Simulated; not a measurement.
# λ, α²F and ρ(T) of PW (Pnma), part 2 of 3

Question: is the lattice of PW (Pnma) stable, and if so, what are its coupling constant and resistivity?

DFT PBEsol, scalar-relativistic, plane waves, PAW; PAW set soft_1.

So far. Step 2 (Rough relaxation): The largest force is now 0.020 eV/Å and the largest stress component 0.23 GPa.

## Step 3: Relaxing cell and atoms

The structure is brought to rest under this functional.

File input.yaml:

```yaml
crystal:
  lattice:
    - [5.6956308096, 0.0, 0.0]
    - [0.0, 3.2386706801, 0.0]
    - [0.0, 0.0, 6.2016966329]
  atoms:
    - { symbol: P, position: [0.8175170529, 0.75, 0.5656620387] }
    - { symbol: P, position: [0.1824829471, 0.25, 0.4343379613] }
    - { symbol: P, position: [0.6824829471, 0.25, 0.0656620387] }
    - { symbol: P, position: [0.3175170529, 0.75, 0.9343379613] }
    - { symbol: W, position: [-0.0138091907, 0.75, 0.1876991535] }
    - { symbol: W, position: [0.0138091907, 0.25, 0.8123008465] }
    - { symbol: W, position: [0.5138091907, 0.25, 0.6876991535] }
    - { symbol: W, position: [0.4861908093, 0.75, 0.3123008465] }
kpoints:
  mp_grid: { grid: [6, 8, 4] }
hamiltonian:
  xc: pbesol
  pseudopotentials: { kind: paw, paw: { folder: soft_1 }, xc_functional: pbe }
scf:
  occupations: { method: gaussian, width: 0.1 }
output:
  forces: true
  stress: true
  eigenvalues: true
relax:
  adjacent_minimum: "off"
  f_tol: 0.005
  max_steps: 80
  cell: { stress_tol: 0.05 }
```

On the command line:

```sh
$ dft run input.yaml --threads 8 --pin off --max-ram 20480MiB --backend cpu --events-out ev --progress --plain --runs-dir out
```

Numbers of over 12 decimals in the logs are rounded to 6 here.

Output:

```text
[the first part of the log is left out]
  atom   2  P      0.00085597    -0.00000000    -0.00060234
  atom   3  P      0.00085597     0.00000000     0.00060234
  atom   4  P     -0.00085597    -0.00000000    -0.00060234
  atom   5  W      0.00042266     0.00000000    -0.00085785
  atom   6  W     -0.00042266     0.00000000     0.00085785
  atom   7  W     -0.00042266     0.00000000    -0.00085785
  atom   8  W      0.00042266     0.00000000     0.00085785
  max |Σ_I F_I| component: 1.73e-18 eV/Å
--- Stress (GPa, compression-positive) ---
[...]
cell:  # Å, volume = 114.2332 Å³
    - [5.690962, 0.0, 0.0]
    - [0.0, 3.226979, 0.0]
    - [0.0, 0.0, 6.220291]
  atoms:
    - { symbol: P, position: [0.818235, 0.750000, 0.565039] }
    - { symbol: P, position: [0.181765, 0.25, 0.434961] }
    - { symbol: P, position: [0.681765, 0.25, 0.065039] }
    - { symbol: P, position: [0.318235, 0.750000, 0.934961] }
    - { symbol: W, position: [-0.013386, 0.750000, 0.188081] }
    - { symbol: W, position: [0.013386, 0.25, 0.811919] }
    - { symbol: W, position: [0.513386, 0.25, 0.688081] }
    - { symbol: W, position: [0.486614, 0.750000, 0.311919] }
[key lines of the parts left out:]
P = ⅓ Tr σ = -0.0274 GPa (-0.274 kbar)
```

The job ended after 16 s (8 threads of Arm Neoverse V1, shared host; peak memory 0.71 GiB; 2 min of CPU time).

Step by step:

```
step  energy less that of the first step (eV)  largest force component (eV/Å)  pressure (GPa)  volume (Å³)
   1                                   0.0000                          0.0465           -0.01       114.40
   2                                  -0.0001                          0.0369           -0.24       114.27
   3                                  -0.0022                          0.0245            0.00       114.25
   4                                  -0.0023                          0.0156            0.02       114.23
   5                                  -0.0023                          0.0009           -0.03       114.23
   6                                  -0.0022                          0.0009           -0.03       114.23
```

The log counts 1 steps on a newly chosen plane-wave basis, not all of them marked here; energy and pressure can jump at such steps.

```
conventional cell, symmetrised  before  after  change
                         a (Å)   5.696  5.691  -0.1 %
                         b (Å)   3.239  3.227  -0.4 %
                         c (Å)   6.202  6.220  +0.3 %
              volume (Å³/atom)   14.30  14.28  -0.1 %
```

This step gave:

* pressure: -0.02742 GPa
* volume per atom: 14.28 Å³/atom

The largest force is now 8.6e-4 eV/Å and the largest stress component 0.037 GPa.

## Step 4: Tight relaxation

Residual forces and stress shift phonon frequencies, so the cell is relaxed again, with tight thresholds and the mesh and smearing of this input.

File input.yaml:

```yaml
crystal:
  lattice:
    - [5.6909620389, 0.0, 0.0]
    - [0.0, 3.226979197, 0.0]
    - [0.0, 0.0, 6.220290513]
  atoms:
    - { symbol: P, position: [0.8182350979, 0.75, 0.5650386965] }
    - { symbol: P, position: [0.1817649021, 0.25, 0.4349613035] }
    - { symbol: P, position: [0.6817649021, 0.25, 0.0650386965] }
    - { symbol: P, position: [0.3182350979, 0.75, 0.9349613035] }
    - { symbol: W, position: [-0.0133862049, 0.75, 0.1880810729] }
    - { symbol: W, position: [0.0133862049, 0.25, 0.8119189271] }
    - { symbol: W, position: [0.5133862049, 0.25, 0.6880810729] }
    - { symbol: W, position: [0.4866137951, 0.75, 0.3119189271] }
kpoints:
  mp_grid: { grid: [6, 8, 5] }
hamiltonian:
  xc: pbesol
  pseudopotentials: { kind: paw, paw: { folder: soft_1 }, xc_functional: pbe }
scf:
  occupations: { method: methfessel_paxton, width: 0.2 }
output:
  forces: true
  stress: true
  eigenvalues: true
relax:
  adjacent_minimum: "off"
  f_tol: 0.001
  max_steps: 60
  cell: { stress_tol: 0.01 }
```

Output:

```text
[the first part of the log is left out]
  atom   2  P     -0.00057468     0.00000000     0.00011618
  atom   3  P     -0.00057468     0.00000000    -0.00011618
  atom   4  P      0.00057468    -0.00000000     0.00011618
  atom   5  W      0.00012376     0.00000000     0.00038588
  atom   6  W     -0.00012376    -0.00000000    -0.00038588
  atom   7  W     -0.00012376    -0.00000000     0.00038588
  atom   8  W      0.00012376     0.00000000    -0.00038588
  max |Σ_I F_I| component: 5.64e-18 eV/Å
--- Stress (GPa, compression-positive) ---
[...]
cell:  # Å, volume = 114.2049 Å³
    - [5.687841, 0, 0]
    - [0, 3.226644, 0]
    - [0, 1.0363835549135527e-19, 6.222804]
  atoms:
    - { symbol: P, position: [0.818298, 0.750000, 0.564924] }
    - { symbol: P, position: [0.181702, 0.250000, 0.435076] }
    - { symbol: P, position: [0.681702, 0.250000, 0.064924] }
    - { symbol: P, position: [0.318298, 0.750000, 0.935076] }
    - { symbol: W, position: [-0.013285, 0.750000, 0.188030] }
    - { symbol: W, position: [0.013285, 0.250000, 0.811970] }
    - { symbol: W, position: [0.513285, 0.250000, 0.688030] }
    - { symbol: W, position: [0.486715, 0.750000, 0.311970] }
[key lines of the parts left out:]
P = ⅓ Tr σ = 0.0001 GPa (0.001 kbar)
```

Run time: 12 s. Hardware: 8 threads; peak memory 0.71 GiB.

Little changed from the start: no atom moved by 0.005 Å and no cell edge by 0.1 %.

Numbers from this step:

| Item | Value |
| --- | --- |
| pressure | 5.97e-5 GPa |

The largest force is now 5.7e-4 eV/Å and the largest stress component 3.2e-4 GPa, small enough for phonons.

## Step 5: Coupling and resistivity: q 2×2×1, k 4×6×3, scattering 8×8×8

The cheapest meshes give a first estimate and the cost of a run.

File input.yaml:

```yaml
crystal:
  lattice:
    - [5.6878413114, 0.0, 0.0]
    - [0.0, 3.2266436472, 0.0]
    - [0.0, 0.0, 6.2228042978]
  atoms:
    - { symbol: P, position: [0.8182975838, 0.75, 0.5649239876] }
    - { symbol: P, position: [0.1817024162, 0.25, 0.4350760124] }
    - { symbol: P, position: [0.6817024162, 0.25, 0.0649239876] }
    - { symbol: P, position: [0.3182975838, 0.75, 0.9350760124] }
    - { symbol: W, position: [-0.0132853042, 0.75, 0.1880296913] }
    - { symbol: W, position: [0.0132853042, 0.25, 0.8119703087] }
    - { symbol: W, position: [0.5132853042, 0.25, 0.6880296913] }
    - { symbol: W, position: [0.4867146958, 0.75, 0.3119703087] }
kpoints:
  mp_grid: { grid: [4, 6, 3] }
hamiltonian:
  xc: pbesol
  pseudopotentials: { kind: paw, paw: { folder: soft_1 }, xc_functional: pbe }
scf:
  occupations: { method: methfessel_paxton, width: 0.2 }
output:
  eigenvalues: true
phonons:
  method: dfpt
  qmesh: [2, 2, 1]
  temperatures: { t_max: 1000, t_step: 50 }
  qpath:
    path:
      - [[0.0, 0.0, 0.0], [0.5, 0.0, 0.0], [0.5, 0.5, 0.0], [0.0, 0.5, 0.0], [0.0, 0.0, 0.0], [0.0, 0.0, 0.5], [0.5, 0.0, 0.5], [0.5, 0.5, 0.5], [0.0, 0.5, 0.5], [0.0, 0.0, 0.5]]
      - [[0.5, 0.0, 0.0], [0.5, 0.0, 0.5]]
      - [[0.0, 0.5, 0.0], [0.0, 0.5, 0.5]]
      - [[0.5, 0.5, 0.0], [0.5, 0.5, 0.5]]
    npoints: 10
  electrical_resistivity:
    mesh: [8, 8, 8]
    temperatures: [20.0, 50.0, 80.0, 100.0, 150.0, 200.0, 273.0, 300.0, 400.0, 500.0, 600.0, 800.0]
  superconductivity: { mesh: [8, 8, 8], eliashberg_equations: false }
  electron_occupations: "off"
```

Output:

```text
[...]
Crystal: 8 atoms, lattice volume = 114.205 Å³
Basis set: ecut = 420 eV, 2241 PW (Γ), exchange–correlation on 80×48×96 points (8 copies of the dense FFT grid, shifted against one another)
Bands: 46, of which v1, the nominal top of the filled ones, is band 38 counted from 1 (37 counted from 0)
Symmetry: 8 space group operations
k-points: 24 of 72
[...]
SCF iter   1: F=—  HF=-43995.197017 eV  |F-HF|=—  |Δ(HF+E_count)|=         —  Δρ=5.05e-2  dr2=2.71e0  ethr=3.10e-3  ⟨swp⟩=6.0  Hψ=4706  notcnv=0
[...]
SCF iter  10: F=-43994.246608 eV  HF=-43994.246608 eV  |F-HF|=7.28e-12  |Δ(HF+E_count)|=    0.00e0  S|Δr|=    0.00e0  Δρ=2.00e-8  dr2=4.76e-13  ethr=1.00e-12  ⟨swp⟩=11.5  Hψ=5053  notcnv=0
SCF 1 converged in 10 iterations: F = -43994.246608 eV  dr2 = 4.76e-13
[...]
phonons: the bands overlap, so this run is a metal and interpolates without the dipole-dipole term. If the crystal is really an insulator or semiconductor, its LO-TO splitting is missing
NSCF: frozen V_eff on 24 k-points
[...]
DFPT response loops at q = (0, 0, 0) (fractional): preconditioner auto → Kerker (q_TF=auto, 2.549 Å⁻¹) (partly filled bands, converged f_vac=0.000); β = 1.00, the filter's whole step (`scf.mixing.beta` (0.50) is not read by the response loops under this deck's `scf.mixing.preconditioner`; to damp them name `kerker` or `kerker_dos`, under which they read `scf.mixing.beta`, and type it under 1.00, their step now; both keys bind the ground state too); Broyden in place of MSR1
[...]
SCF iter   1: F=—  HF=-43995.197017 eV  |F-HF|=—  |Δ(HF+E_count)|=         —  Δρ=5.05e-2  dr2=2.71e0  ethr=3.10e-3  ⟨swp⟩=6.0  Hψ=4706  notcnv=0
[...]
SCF iter  10: F=-43994.246608 eV  HF=-43994.246608 eV  |F-HF|=1.46e-11  |Δ(HF+E_count)|=    0.00e0  S|Δr|=    0.00e0  Δρ=1.95e-8  dr2=4.78e-13  ethr=1.00e-12  ⟨swp⟩=2.1  Hψ=2115  notcnv=0
SCF 2 converged in 10 iterations: F = -43994.246608 eV  dr2 = 4.78e-13
[...]
SCF converged after 10 iterations
Stability not checked: this state was not tested for a lower state beside it, because cold or Methfessel-Paxton smearing, or corrected tetrahedra, fill the levels in a way that the test cannot read (fill_not_monotonic; see scf.lower_state_search)
Free energy (F): -43994.246608 eV
[...]
Internal energy: -43994.248897 eV  (E = F + TS)
E sigma→0 (E₀):  -43994.247180 eV
Entropy (-TS):   0.002289 eV (0.286 meV/atom)
Fermi energy:    18.218231 eV
[...]
--- Band table (eV; the first three rows and the last of 24) ---
  k-point 0: bands = [... 34 lower, 17.2113, 17.3216, 17.3610, 17.5834, 17.7727, 18.8180, 19.1828, 19.4490, ... 4 higher]
  k-point 1: bands = [... 34 lower, 16.3936, 16.5246, 16.8835, 17.5977, 17.9272, 18.7983, 18.8242, 19.6385, ... 4 higher]
  k-point 2: bands = [... 34 lower, 16.6835, 16.9325, 17.0459, 17.8369, 18.3825, 18.6513, 18.7583, 19.7295, ... 4 higher]
  k-point 23: bands = [... 34 lower, 15.9888, 15.9888, 18.8630, 18.8630, 18.8630, 18.8630, 20.5514, 20.5514, ... 4 higher]
--- Phonons (Γ-DFPT): 6 representative perturbations + reference (Σ response iterations 28) ---
  ASR residual: 1.196e-5 → 0.000e0 eV/Å²; symmetrization residual: 1.186e-7 eV/Å²
  ASR residual per site (eV/Å²): 1.20e-5 1.20e-5 1.20e-5 1.20e-5 2.89e-6 2.89e-6 2.89e-6 2.89e-6
  Γ frequencies (cm⁻¹): 0.00 0.00 0.00 124.59 126.25 141.04 153.91 154.81 159.65 179.65 182.41 193.05 300.22 309.92 317.35 329.40 333.74 335.39 356.04 372.42 382.27 409.21 420.66 427.86
--- Phonons (arbitrary-q DFPT): 4 irreducible q on the 2×2×1 mesh ---
  q = [0.0000, 0.0000, 0.0000] (star 1, of the zone-centre solve; hermiticity 1.27e-8, symmetrization 4.10e-14): -0.00 0.00 0.00 124.59 126.25 141.04 153.91 154.81 159.65 179.65 182.41 193.05 300.22 309.92 317.35 329.40 333.74 335.39 356.04 372.42 382.27 409.21 420.66 427.86
  q = [0.0000, -0.5000, 0.0000] (star 1, 6 solved perturbations on 28 of 72 k-point pairs; hermiticity 2.20e-8, symmetrization 2.94e-14): 100.85 100.85 126.75 126.75 142.57 142.57 143.89 143.89 157.90 157.90 160.44 160.44 312.64 312.64 326.98 326.98 385.66 385.66 390.17 390.17 396.80 396.80 404.60 404.60
[...]
sum rule: each row above includes the acoustic sum rule's correction from the zone centre's row sums; it moved no ω² by more than (0.32 cm⁻¹)²
  mesh force constants: q→R imaginary residual 0.00e0; ASR residual 1.196e-5 → 0.000e0 eV/Å²; symmetrization residual 3.553e-15 eV/Å²
  interpolated dispersion: 124 rows × 24 modes
  density of states and harmonic sums: on the 12×20×10 q-mesh, interpolated from the force constants of a 2×2×1 supercell (no non-analytic term)
  largest difference from the sums on the solved wave vectors: F 1.49e-1 eV, S 2.14e-4 and C_V 6.45e-5 eV/K
  zero-point energy: 0.370871 eV/cell   skipped modes (ω ≤ 0): 3   left out of the sums: 5.21e-5 of the cell's modes: C_V's classical limit lies that fraction below 3 k_B per atom; for a crystal, a wire or a layer, F and S can be off by more, and a phonons.interpolated_qmesh denser along its periods is the remedy for the sampling
--- Electrical resistivity: potentials and phonons of a 2×2×1 supercell ---
  scattering by harmonic phonons alone, with no dipole-dipole term; scattering by other electrons, impurities, surfaces and spin disorder is left out, and so is spin–orbit coupling
  the resistivity is that of a variational response, whose dependence on the energy is improved iteratively
  at the Fermi level of each mesh (of a tensor a third of its trace):
           mesh   spin    states/(eV spin)  plasma energy (eV)         λ      λ_tr    ħω_log (meV)
          8×8×8                     1.5210              3.5969    0.3946    0.3998          20.014
          4×4×4                     1.3729              3.2430    0.3575    0.3540          21.158
  resistivity on the deck's mesh, µΩ·cm:
     T (K)       trace/3  mesh converged            xx            yy            zz    lowest order   relaxation time
     20.00     1.9836e-2              no     1.3143e-2     1.6080e-2     3.0286e-2       4.0428e-2         2.3443e-2
     50.00      1.3976e0              no     9.7974e-1      1.2094e0      2.0038e0        1.9019e0          1.3940e0
     80.00      5.0293e0              no      3.4905e0      4.3294e0      7.2680e0        5.6987e0          4.9000e0
    100.00      7.9067e0              no      5.4824e0      6.7671e0      1.1470e1        8.5695e0          7.6787e0
    150.00      1.5494e1              no      1.0809e1      1.3135e1      2.2539e1        1.6103e1          1.5057e1
    200.00      2.3128e1              no      1.6233e1      1.9534e1      3.3619e1        2.3693e1          2.2519e1
    273.00      3.4013e1              no      2.4017e1      2.8719e1      4.9301e1        3.4572e1          3.3175e1
    300.00      3.7960e1              no      2.6851e1      3.2078e1      5.4949e1        3.8534e1          3.7041e1
    400.00      5.2331e1              no      3.7213e1      4.4460e1      7.5322e1        5.3015e1          5.1118e1
    500.00      6.6508e1              no      4.7480e1      5.6930e1      9.5113e1        6.7367e1          6.5006e1
    600.00      8.0670e1              no      5.7757e1      6.9661e1      1.1459e2        8.1790e1          7.8885e1
    800.00      1.0933e2              no      7.8564e1      9.6280e1      1.5315e2        1.1134e2          1.0699e2
  mean free path at 20 K (of a tensor a third of its trace): 11872 nm by what each carries, 9734 by the Fermi surface alone
  Hall coefficient in a weak field at 20 K (a third of the trace): -2.459e-10 m³/C (how far it moves between the two finest meshes is not known); by each state's relaxation time: -3.135e-10 m³/C; by a constant relaxation time: -1.631e-10 m³/C
[...]
the resistivity times a path that all electrons share, by the Fermi surface of the deck's mesh alone (a third of the trace): 1.872e-15 Ω·m²
  not converged in the mesh (λ; λ_tr; the resistivity at 20 K by 431.94 %; the resistivity at 50 K by 439.53 %; the resistivity at 80 K by 436.55 %; the resistivity at 100 K by 436.54 %; the resistivity at 150 K by 435.81 %; the resistivity at 200 K by 430.62 %; the resistivity at 273 K by 418.40 %; the resistivity at 300 K by 413.53 %; the resistivity at 400 K by 396.25 %; the resistivity at 500 K by 381.27 %; the r [...]
  vibrations of 4 cells: unjudged by the run; compare a larger repeat
  the changes of the potential over all sites missed a rigid shift's by 0.00 % (the site terms' by 0.07 %)
  between the force constants' wavevectors the phonons are obtained by Fourier interpolation alone: phonons.electron_occupations is off
--- Superconductivity: potentials and phonons of a 2×2×1 supercell ---
  pairing by harmonic phonons, in the closed forms alone; spin fluctuations are left out, and so is spin–orbit coupling
           mesh         λ    ħω_log (meV)  μ* declared at (meV)
          8×8×8    0.3946          20.014               25.373
          4×4×4    0.3575          21.158               26.881
  λ by the species' shares of the modes' patterns: P 0.0999, W 0.2947
  transition temperature on the deck's mesh (K), isotropic and anisotropic, restricted to the Fermi surface (FSR) and over the full bandwidth (FBW), and the last with the density of states resolved in a narrower window:
        μ*   McMillan   Allen–Dynes      iso. FSR      iso. FBW    aniso. FSR    aniso. FBW  narrow window
      0.08      1.418         1.443             -             -             -             -              -
      0.10      0.902         0.916             -             -             -             -              -
      0.12      0.523         0.530             -             -             -             -              -
      0.13      0.381         0.386             -             -             -             -              -
      0.14      0.268         0.272             -             -             -             -              -
      0.16      0.116         0.117             -             -             -             -              -
      0.20      0.009         0.009             -             -             -             -              -
  not judged without the Eliashberg equations: between neighbouring meshes, the two finest first, λ moves by 9.41 %
  vibrations of 4 cells: unjudged by the run; compare a larger repeat
[...]
```

The job ended after 3 min (8 threads; peak memory 1.9 GiB; 21 min of CPU time).

Numbers from this step:

```
zero point energy                                                              : 0.3709 eV/cell
share of imaginary modes in the plain interpolation between solved wavevectors : 0
highest frequency, solved or plainly interpolated                              : 427.9 cm⁻¹
Debye temperature (second moment)                                              : 512 K
resistivity at 300 K                                                           : 37.96 μΩ cm, mean of the axes
coupling constant λ                                                            : 0.3946
density of states at the Fermi level                                           : 1.521 states/eV a spin and cell
log mean phonon energy ħω_log                                                  : 20.01 meV
transport coupling constant λ_tr                                               : 0.3921, 0.4065, 0.4008 (xx, yy, zz)
Drude plasma energy                                                            : 4.034, 3.805, 2.838 eV (xx, yy, zz)
resistivity times mean free path                                               : 13.55, 16.53, 26.06 × 10⁻¹⁶ Ω m² (xx, yy, zz)
second-moment phonon energy ħω₂                                                : 25.37 meV
```

The Eliashberg function α²F has structure finer than the step of the table below, so its rows give means over 2 meV, whole bins alone (the curve runs from 0.207 to 52.8 meV). Peaks (meV: height): α²F 12.6: 0.243, 14.3: 0.254, 18.4: 0.308, 19.7: 0.431, 37.9: 0.234, 40.0: 0.190, 49.1: 0.301; α²F tr 13.1: 0.260, 14.3: 0.291, 18.4: 0.318, 19.3: 0.439, 37.9: 0.232, 40.0: 0.172, 49.1: 0.288.

Table of Eliashberg function α²F by phonon energy; means over each step:

| phonon energy (meV) | α²F | α²F tr |
| --- | --- | --- |
| 2 | 3.3e-5 | 7.7e-6 |
| 4 | 7.0e-4 | 3.1e-4 |
| 6 | 0.00292 | 0.00195 |
| 8 | 0.00807 | 0.00696 |
| 10 | 0.0225 | 0.0211 |
| 12 | 0.124 | 0.129 |
| 14 | 0.196 | 0.221 |
| 16 | 0.183 | 0.197 |
| 18 | 0.269 | 0.277 |
| 20 | 0.287 | 0.282 |
| 22 | 0.165 | 0.161 |
| 24 | 0.0227 | 0.0191 |
| 26 | 0 | 0 |
| 28 | 0 | 0 |
| 30 | 0 | 0 |
| 32 | 0 | 0 |
| 34 | 0 | 0 |
| 36 | 0.0238 | 0.0273 |
| 38 | 0.185 | 0.182 |
| 40 | 0.136 | 0.124 |
| 42 | 0.0844 | 0.0805 |
| 44 | 0.0670 | 0.0621 |
| 46 | 0.0632 | 0.0556 |
| 48 | 0.186 | 0.175 |
| 50 | 0.132 | 0.130 |

[end of part 2 of 3]

[Logs are printed without paths, hosts, clocks, repeated set-up lines and the standing remarks that a program may print on its own settings, such as how far it seeks lower states.]

[Hosts, paths, dates, database ids (printed as entryN), source tags and the programs' standing remarks are cut or masked in the printed files.]
